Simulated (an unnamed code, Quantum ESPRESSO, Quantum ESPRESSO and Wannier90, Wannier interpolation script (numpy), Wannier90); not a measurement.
# 1T CrFI monolayer: anomalous Hall and Nernst conductivities from Wannier functions

How large a transverse current does the Berry curvature of 1T CrFI monolayer drive, and how does it follow the filling?

Method: PBE, plane waves, spinors with spin–orbit coupling; Wannier interpolation, in Quantum ESPRESSO and Wannier90.

## (1) Starting point

The cell holds 3 atoms: 1 Cr, 1 F and 1 I. Cell: a = 3.252 Å, b = 3.252 Å, c = 15.870 Å, α = 90.0°, β = 90.0°, γ = 120.0°. own sheet built from covalent radii, 13 A of vacuum; start for a relaxation. Vacuum lies along c.

 

## (2) Coarse relaxation

The built sheet is only a guess, so atoms and in-plane cell are relaxed first, cheaply: no spin–orbit coupling and a coarse mesh. The height of the cell is held.

The input, input.yaml:

```yaml
crystal:
  lattice:
    - [3.25164, 0.0, 0.0]
    - [-1.62582, 2.816003, 0.0]
    - [0.0, 0.0, 15.87]
  atoms:
    - { symbol: Cr, position: [0.0, 0.0, 0.52268221], spin: 3.0 }
    - { symbol: F, position: [0.33333333, 0.66666667, 0.57904183] }
    - { symbol: I, position: [0.66666667, 0.33333333, 0.39827596] }
magnetization:
  spin_polarized: true
kpoints:
  mp_grid: { grid: [6, 6, 1] }
scf:
  occupations: { method: fermi_dirac, width: 0.05 }
  max_iter: 100
hamiltonian:
  xc: pbe
relax:
  adjacent_minimum: "off"
  f_tol: 0.05
  max_steps: 40
  cell: { fix: [c, alpha, beta] }
```

On the command line:

```console
$ dft run input.yaml --threads 4 --pin off --max-ram 10240MiB --backend cpu --events-out ev --progress --plain --runs-dir out
```

Numbers of over 12 decimals in the logs are rounded to 6 here.

Log:

```text
Engine: dft, aarch64-unknown-linux-gnu
Pseudopotentials: kind: paw
Pseudopotential: Cr, paw, valence charge 14, recommended cutoff 420 eV (normal), Cr.paw
Pseudopotential: F, paw, valence charge 7, recommended cutoff 420 eV (normal), F.paw
Pseudopotential: I, paw, valence charge 17, recommended cutoff 420 eV (normal), I.paw
Functional definition: PBE
[...]
F+E_penalty+E_count = -11699.20386932 eV   max|allowed force component| = 1.372e-2 eV/Å   (the final SCF, on the basis selected at the relaxed cell)
  cell:  # Å, volume = 188.9075 Å³
    - [3.707412, 0, 0]
    - [-1.853706, 3.210713, 0]
    - [0, 0, 15.87]
  atoms:
    - { symbol: Cr, position: [0, 0, 0.521049] }
    - { symbol: F, position: [0.333333, 0.666667, 0.570302] }
    - { symbol: I, position: [0.666667, 0.333333, 0.408649] }
[key lines of the parts left out:]
SCF converged after 10 iterations
Magnetization: 4.0000 μB (21.0000 up, 17.0000 down)
Free energy (F): -11699.203869 eV
Fermi energy:    0.227129 eV
P = ⅓ Tr σ = -0.0029 GPa (-0.029 kbar)
```

Wall time 12 s (4 threads of Arm Neoverse V2, shared host); peak memory 0.5 GiB.

The steps of the relaxation:

```csv
step,energy less that of the first step (eV),largest force component (eV/Å),pressure (GPa),volume (Å³)
1,0.0000,0.9223,6.40,145.32
2,-0.5617,0.5228,2.79,159.82
3,-0.7862,0.1962,0.68,175.02
4,-0.7984,0.1132,-0.11,179.22
5,-0.7991,0.0340,-0.12,179.42
6*,-0.8962,0.0263,0.69,179.42
7,-0.9177,0.0155,0.28,185.05
8,-0.9195,0.0136,-0.01,188.91
9*,-0.9258,0.0137,0.00,188.91
```

Relaxation steps marked * repeat the geometry before them on a plane-wave basis chosen anew for their cell, so energy and pressure can jump there.

The run keeps the 6 symmetry operations that it works with, so distortions that break them were not tested.

```csv
cell as run,before,after,change
a (Å),3.252,3.707,+14.0 %
b (Å),3.252,3.707,+14.0 %
```

The atoms that moved most (Å, along periodic axes as changes of fractional coordinates times the final cell, across vacuum about the mean position):

```csv
atom,dx,dy,dz,length
I3,0.000,0.000,0.165,0.165
F2,0.000,0.000,-0.139,0.139
Cr1,0.000,0.000,-0.026,0.026
```

The relaxed structure:

```
Cr F I
1.0
     3.70741    0.00000    0.00000
    -1.85371    3.21071    0.00000
     0.00000    0.00000   15.87000
Cr F I
1 1 1
Direct
  0.00000 0.00000 0.52105
  0.33333 0.66667 0.57030
  0.66667 0.33333 0.40865
```

## (3) Relaxation

A finer mesh and a tighter force limit carry the relaxation on; a new start also renews the basis for the changed cell.

input.yaml, the sections that differ from step 2:

```yaml
crystal:
  lattice:
    - [3.7074121249, 0.0, 0.0]
    - [-1.8537060624, 3.2107130824, 0.0]
    - [0.0, 0.0, 15.87]
  atoms:
    - { symbol: Cr, position: [0.0, 0.0, 0.5210486855], spin: 3.0 }
    - { symbol: F, position: [0.3333333333, 0.6666666667, 0.5703023686] }
    - { symbol: I, position: [0.6666666667, 0.3333333333, 0.4086489459] }
kpoints:
  mp_grid: { grid: [7, 7, 1] }
relax:
  adjacent_minimum: "off"
  f_tol: 0.01
  max_steps: 60
  cell: { fix: [c, alpha, beta] }
# magnetization, scf, hamiltonian: as in step 2
```

Log:

```text
[...]
Crystal: 3 atoms, lattice volume = 188.908 Å³
Basis set: ecut = 420 eV, 3713 PW (Γ), exchange–correlation on 50×50×216 points (8 copies of the dense FFT grid, shifted against one another)
Bands: 25, of which v1, the nominal top of the filled ones, is band 19 counted from 1 (18 counted from 0)
Symmetry: 6 space group operations
[...]
P = ⅓ Tr σ = 0.0070 GPa (0.070 kbar)
--- Relaxed structure (3 steps of the walk, 3 accepted, 1 SCFs on fresh bases) ---
[...]
cell:  # Å, volume = 189.6190 Å³
    - [3.714387, -2.8921856664510893e-11, 0]
    - [-1.857193, 3.216753, 0]
    - [0, 0, 15.87]
  atoms:
    - { symbol: Cr, position: [0, 0, 0.521050] }
    - { symbol: F, position: [0.333333, 0.666667, 0.569892] }
    - { symbol: I, position: [0.666667, 0.333333, 0.409059] }
[key lines of the parts left out:]
SCF converged after 9 iterations
Magnetization: 4.0000 μB (21.0000 up, 17.0000 down)
Free energy (F): -11699.200103 eV
Fermi energy:    0.240329 eV
```

Elapsed: 6.9 s, on 4 threads; peak memory 0.5 GiB; 25 s of CPU time.

Relaxation path:

| step | energy less that of the first step (eV) | largest force component (eV/Å) | pressure (GPa) | volume (Å³) |
| --- | --- | --- | --- | --- |
| 1 | 0.0000 | 0.0176 | 0.02 | 188.91 |
| 2 | 0.0001 | 0.0169 | 0.03 | 189.58 |
| 3 | 0.0001 | 0.0024 | 0.00 | 189.62 |
| 4* | -0.0003 | 0.0025 | 0.01 | 189.62 |

Relaxation steps marked * repeat the geometry before them on a plane-wave basis chosen anew for their cell, so energy and pressure can jump there.

Forces are held to the 6 operations that the run works with; a distortion that breaks them can't arise in this run.

```csv
cell as run,before,after,change
a (Å),3.707,3.714,+0.2 %
b (Å),3.707,3.714,+0.2 %
```

Final coordinates:

```xyz
3
Lattice="3.7144 0.0000 0.0000 -1.8572 3.2168 0.0000 0.0000 0.0000 15.8700" Properties=species:S:1:pos:R:3
Cr    0.0000    0.0000    8.2691
F     0.0000    2.1445    9.0442
I     1.8572    1.0723    6.4918
```

The relaxations use PAW potentials, the runs below norm-conserving ones.

## (4) The state with spin–orbit coupling

Without spin–orbit coupling the anomalous Hall conductivity of a collinear magnet vanishes, so the run uses two-component states. It also sets the energy scale for the windows of the Wannier step. With the coupling on, the direction of the moments lowers the symmetry and decides which components may be finite.

Starting order: parallel moments, majority spin along (0.00, 0.00, 1.00).

The input, scf.in:

```
&control
  calculation = 'scf', prefix = 'w', outdir = './tmp', pseudo_dir = './pseudo'
/
&system
  ibrav = 0, nat = 3, ntyp = 3
  ecutwfc = 80
  occupations = 'smearing', smearing = 'gauss', degauss = 0.009996
  nbnd = 39
  noncolin = .true., lspinorb = .true.
  starting_magnetization(1) = 0.321, angle1(1) = 0.0000, angle2(1) = 0.0000
/
&electrons
  conv_thr = 1e-09, mixing_beta = 0.4, mixing_mode = 'TF', electron_maxstep = 100
/
CELL_PARAMETERS angstrom
 3.71438687 -0.00000000 0.00000000
 -1.85719344 3.21675339 -0.00000000
 0.00000000 -0.00000000 15.87000000
ATOMIC_SPECIES
 Cr 1.0 Cr.upf
 F 1.0 F.upf
 I 1.0 I.upf
ATOMIC_POSITIONS crystal
 Cr -0.00000000 -0.00000000 0.52104952
 F 0.33333333 0.66666667 0.56989173
 I 0.66666667 0.33333333 0.40905875
K_POINTS automatic
 7 7 1 0 0 0
```

On the command line:

```console
$ OMP_NUM_THREADS=1 mpirun -n 4 pw.x -nk 4 -in scf.in > scf.out
```

Log:

```text
[excerpt: banner, timings and solver notes left out]
Program PWSCF v.7.5 starts
     bravais-lattice index     =            0
     lattice parameter (alat)  =       7.0192  a.u.
     unit-cell volume          =    1279.6124 (a.u.)^3
     number of atoms/cell      =            3
     number of atomic types    =            3
     number of electrons       =        28.00
     number of Kohn-Sham states=           39
     kinetic-energy cutoff     =      80.0000  Ry
     charge density cutoff     =     320.0000  Ry
     scf convergence threshold =      1.0E-09
     mixing beta               =       0.4000
     number of iterations used =            8  TF        mixing
     Exchange-correlation= PBE
                           (   1   4   3   4   0   0   0)
     Noncollinear calculation with spin-orbit
     celldm(1)=   7.019174  celldm(2)=   0.000000  celldm(3)=   0.000000
     celldm(4)=   0.000000  celldm(5)=   0.000000  celldm(6)=   0.000000
     crystal axes: (cart. coord. in units of alat)
               a(1) = (   1.000000  -0.000000   0.000000 )
               a(2) = (  -0.500000   0.866025  -0.000000 )
               a(3) = (   0.000000  -0.000000   4.272576 )
     reciprocal axes: (cart. coord. in units 2 pi/alat)
               b(1) = (  1.000000  0.577350  0.000000 )
               b(2) = (  0.000000  1.154701  0.000000 )
               b(3) = (  0.000000  0.000000  0.234051 )
     PseudoPot. # 1 for Cr read from file:
     ./pseudo/Cr.upf
     Pseudo is Norm-conserving + core correction, Zval = 14.0
     Generated using ONCVPSP code by D. R. Hamann
     PseudoPot. # 2 for F  read from file:
     ./pseudo/F.upf
     Pseudo is Norm-conserving + core correction, Zval =  7.0
     Generated using ONCVPSP code by D. R. Hamann
     PseudoPot. # 3 for I  read from file:
     ./pseudo/I.upf
     Pseudo is Norm-conserving + core correction, Zval =  7.0
     Generated using ONCVPSP code by D. R. Hamann
     atomic species   valence    mass     pseudopotential
     Cr               14.00     1.00000     Cr( 1.00)
     F                 7.00     1.00000     F ( 1.00)
     I                 7.00     1.00000     I ( 1.00)
      6 Sym. Ops. (no inversion) found
   Cartesian axes
     site n.     atom                  positions (alat units)
         1        Cr     tau(   1) = (   0.0000000   0.0000000   2.2262236  )
[... cut ...]
    -1.6951  -1.3615  -1.3098  -0.4331  -0.1025   1.8851   2.2175   2.3008
     2.3818   2.4803   2.6420   3.3067   4.2209   4.4676   4.8160
          k =-0.1429 0.4124 0.0000 ( 15487 PWs)   bands (ev):
   -73.0866 -69.0773 -44.9336 -44.6131 -44.2024 -40.7686 -40.4158 -40.1505
   -24.0022 -23.9454 -13.6907 -13.6381  -6.5782  -6.3304  -6.1413  -5.9373
    -5.9105  -5.7683  -5.1518  -4.7973  -3.9520  -3.7160  -3.3799  -3.1275
    -1.7133  -1.3963  -1.2463  -0.4694  -0.1880   1.8479   2.2728   2.3972
     2.5411   2.7160   3.4179   4.3382   4.4283   4.9311   5.4114
          k =-0.1429 0.5774 0.0000 ( 15456 PWs)   bands (ev):
   -73.0865 -69.0771 -44.9351 -44.6128 -44.2037 -40.7703 -40.4153 -40.1528
   -23.9927 -23.9358 -13.4905 -13.4299  -6.7423  -6.4721  -6.1955  -6.0300
    -5.9880  -5.8791  -5.2028  -4.9278  -4.0469  -3.8559  -3.4927  -3.3034
    -1.7065  -1.4497  -1.2310  -0.5018   0.0226   1.8144   2.2580   2.5303
     2.6384   2.9015   3.2586   4.0892   5.1422   5.4909   5.6608
          k =-0.2857 0.4949 0.0000 ( 15498 PWs)   bands (ev):
   -73.0865 -69.0771 -44.9356 -44.6127 -44.2038 -40.7702 -40.4152 -40.1539
   -23.9907 -23.9333 -13.4448 -13.3819  -6.5263  -6.2990  -6.2747  -6.0918
    -5.9381  -5.8676  -5.2515  -4.7923  -4.3206  -4.2480  -3.7974  -3.5171
    -1.7124  -1.4324  -1.1680  -0.7648   0.1197   1.9814   2.2035   2.4006
     2.6013   2.9916   3.7401   4.6557   5.3304   5.4448   5.8843
     the Fermi energy is    -0.2130 ev
!    total energy              =    -253.24827265 Ry
     estimated scf accuracy    <          6.0E-10 Ry
     smearing contrib. (-TS)   =      -0.00153244 Ry
     internal energy E=F+TS    =    -253.24674021 Ry
     The total energy is F=E-TS. E is the sum of the following terms:
     one-electron contribution =    -820.05199747 Ry
     hartree contribution      =     413.24962136 Ry
     xc contribution           =     -45.64920960 Ry
     ewald contribution        =     199.20484550 Ry
     total magnetization       =    -0.00    -0.00     4.00 Bohr mag/cell
     absolute magnetization    =     4.22 Bohr mag/cell
     convergence has been achieved in  40 iterations
     XML data file, charge density, pseudopotentials, collected wavefunctions
     Called by init_run:
     Called by electrons:
     Called by c_bands:
     Called by *egterg:
     Called by h_psi:
     General routines
     Parallel routines
=------------------------------------------------------------------------------=
   JOB DONE.
=------------------------------------------------------------------------------=
=------------------------------------------------------------------------------=
   JOB DONE.
=------------------------------------------------------------------------------=
```

Numbers from this step:

```yaml
fermi_energy: -0.213 eV
magnetization: 0, 0, 4 μB
absolute_magnetization: 4.22 μB
```

Spin moment in the sphere by atom:

```
atom  x (μB)  y (μB)  z (μB)  size
 Cr1    0.00    0.00    3.41  3.41
  F2    0.00    0.00    0.03  0.03
  I3    0.00    0.00   -0.09  0.09
```

The run ends ferromagnetic, in the typed pattern.

## (5) States along a path

A path that lies mostly off the mesh serves as the test of the interpolation.

The input, bands.in:

```
&control
  calculation = 'bands', prefix = 'w', outdir = './tmp', pseudo_dir = './pseudo', verbosity = 'low'
/
&system
  ibrav = 0, nat = 3, ntyp = 3
  ecutwfc = 80
  occupations = 'smearing', smearing = 'gauss', degauss = 0.009996
  nbnd = 39
  noncolin = .true., lspinorb = .true.
  starting_magnetization(1) = 0.321, angle1(1) = 0.0000, angle2(1) = 0.0000
/
&electrons
  conv_thr = 1e-09, mixing_beta = 0.4, mixing_mode = 'TF', electron_maxstep = 100, diago_full_acc = .true.
/
CELL_PARAMETERS angstrom
 3.71438687 -0.00000000 0.00000000
 -1.85719344 3.21675339 -0.00000000
 0.00000000 -0.00000000 15.87000000
ATOMIC_SPECIES
 Cr 1.0 Cr.upf
 F 1.0 F.upf
 I 1.0 I.upf
ATOMIC_POSITIONS crystal
 Cr -0.00000000 -0.00000000 0.52104952
 F 0.33333333 0.66666667 0.56989173
 I 0.66666667 0.33333333 0.40905875
K_POINTS crystal_b
4
 0.00000000 0.00000000 0.00000000 10
 0.50000000 0.00000000 -0.00000000 10
 0.33333333 0.33333333 -0.00000000 10
 0.00000000 0.00000000 0.00000000 10
```

On the command line:

```console
$ OMP_NUM_THREADS=1 mpirun -n 4 pw.x -nk 4 -in bands.in > bands.out
```

Log:

```text
[excerpt: banner, timings and solver notes left out]
[banner, memory and clock lines left out]
     bravais-lattice index     =            0
     lattice parameter (alat)  =       7.0192  a.u.
     unit-cell volume          =    1279.6124 (a.u.)^3
     number of atoms/cell      =            3
     number of atomic types    =            3
     number of electrons       =        28.00
     number of Kohn-Sham states=           39
     kinetic-energy cutoff     =      80.0000  Ry
     charge density cutoff     =     320.0000  Ry
     Exchange-correlation= PBE
[...]
2.0569   2.1507   2.7945   2.8895   3.4800   3.6349   3.9991
          k = 0.0000 0.0000 0.0000 ( 15349 PWs)   bands (ev):
   -73.0876 -69.0783 -44.9265 -44.6151 -44.1955 -40.7601 -40.4187 -40.1391
   -24.0527 -23.9958 -14.4992 -14.4680  -6.2005  -6.1821  -6.1399  -5.9147
    -5.8979  -5.8615  -4.3010  -4.1886  -2.4164  -2.0844  -1.9992  -1.7048
    -1.6958  -1.5694  -1.3665   0.1562   0.5168   1.2707   1.8049   2.0028
     2.0165   2.0603   2.8477   2.9287   3.4237   3.5516   3.9473
     XML data file, pseudopotentials, collected wavefunctions
```

## (6) Non-self-consistent run

This interface needs every point of a uniform mesh, without symmetry, and many empty states for the outer window.

The input, nscf.in:

```
&control
  calculation = 'nscf', prefix = 'w', outdir = './tmp', pseudo_dir = './pseudo', verbosity = 'low'
/
&system
  ibrav = 0, nat = 3, ntyp = 3
  ecutwfc = 80
  occupations = 'smearing', smearing = 'gauss', degauss = 0.009996
  nbnd = 102
  noncolin = .true., lspinorb = .true.
  starting_magnetization(1) = 0.321, angle1(1) = 0.0000, angle2(1) = 0.0000
  nosym = .true., noinv = .true.
/
&electrons
  conv_thr = 1e-09, mixing_beta = 0.4, mixing_mode = 'TF', electron_maxstep = 100, diago_full_acc = .true.
/
CELL_PARAMETERS angstrom
 3.71438687 -0.00000000 0.00000000
 -1.85719344 3.21675339 -0.00000000
 0.00000000 -0.00000000 15.87000000
ATOMIC_SPECIES
 Cr 1.0 Cr.upf
 F 1.0 F.upf
 I 1.0 I.upf
ATOMIC_POSITIONS crystal
 Cr -0.00000000 -0.00000000 0.52104952
 F 0.33333333 0.66666667 0.56989173
 I 0.66666667 0.33333333 0.40905875
K_POINTS crystal
16
 0.0000000000 0.0000000000 0.0000000000 0.06250000
 0.0000000000 0.2500000000 0.0000000000 0.06250000
 0.0000000000 0.5000000000 0.0000000000 0.06250000
 ... (the rest of the uniform mesh)
```

On the command line:

```console
$ OMP_NUM_THREADS=1 mpirun -n 4 pw.x -nk 4 -in nscf.in > nscf.out
```

Log:

```text
[excerpt: banner, timings and solver notes left out]
[banner, memory and clock lines left out]
     bravais-lattice index     =            0
     lattice parameter (alat)  =       7.0192  a.u.
     unit-cell volume          =    1279.6124 (a.u.)^3
     number of atoms/cell      =            3
     number of atomic types    =            3
     number of electrons       =        28.00
     number of Kohn-Sham states=          102
     kinetic-energy cutoff     =      80.0000  Ry
     charge density cutoff     =     320.0000  Ry
[...]
11.5478  11.7101  12.0710  12.1954  12.2810  12.5613  12.6873  12.9593
    13.0006  13.2412  13.4428  13.7161  14.7766  15.1078  15.2306  15.3515
    15.4382  15.7010  16.0059  16.0385  16.2931  16.3260  16.5033  16.7077
    16.7677  17.0966  17.1958  17.3525  17.5625  17.8444  17.9511  18.1867
    19.0267  19.2462  19.5754  19.9157  20.2554  20.4418
     the Fermi energy is    -0.1279 ev
     (compare with:    -0.2130 eV, computed in scf)
     XML data file, pseudopotentials, collected wavefunctions
```

## (7) Overlaps, projections and spin matrices

Overlaps between neighbouring points give spreads and the position operator; the spin matrices serve the spin current.

The input, pw2wan.in:

```
&inputpp
  outdir = './tmp', prefix = 'w', seedname = 'w'
  write_mmn = .true., write_amn = .true., write_spn = .true., spn_formatted = .true.
/
```

On the command line:

```console
$ OMP_NUM_THREADS=1 mpirun -n 4 pw2wannier90.x -in pw2wan.in > pw2wannier90.out
```

Log:

```text
[excerpt: banner, timings and solver notes left out]
[banner, memory and clock lines left out]
     Reading nscf_save data
     ./tmp/w.save/
     IMPORTANT: XC functional enforced from input :
     Exchange-correlation= PBE
                           (   1   4   3   4   0   0   0)
     Any further DFT definition will be discarded
     Please, verify this is what you really want
     Reading collected, re-writing distributed wavefunctions
      Spin CASE ( non-collinear )
  Wannier mode is: standalone
  -----------------
  *** Reading nnkp
  -----------------
[...]
0.000000    0.000000    2.226226  2  1  1    1.000000
[... cut ...]
  *** Compute  A projections
  Number of local k points =       16
  AMN calculated
  ---------------
  *** Compute  M
  ---------------
  Number of local k points =       16
  MMN calculated
  ------------------
  *** Compute  Spin
  ------------------
  Number of local k points =       16
  SPIN calculated
  *** Orbital terms are not computed
  *** SHC terms are not computed
  ----------------
  *** Write bands
  ----------------
  *** Plot info is not printed
  *** Parity info is not printed
  ------------
  *** Stop pp
  ------------
     Internal routines:
     Internal routines:
```

[end of part 1 of 3]

[Logs and program files are shortened in this print: banners, set-up blocks, solver, clock and traceback lines can be left out without a mark of their own.]

[Logs are printed without paths, hosts, clocks, repeated set-up lines and the standing remarks that a program may print on its own settings, such as how far it seeks lower states.]

[Hosts, paths, dates, database ids (printed as entryN), source tags and the programs' standing remarks are cut or masked in the printed files.]

[Where a cell is said to come from a database of computed structures, the database is the Materials Project.]

[Lattice constants of own cells that a recipe calls measured were typed without a cited source.]
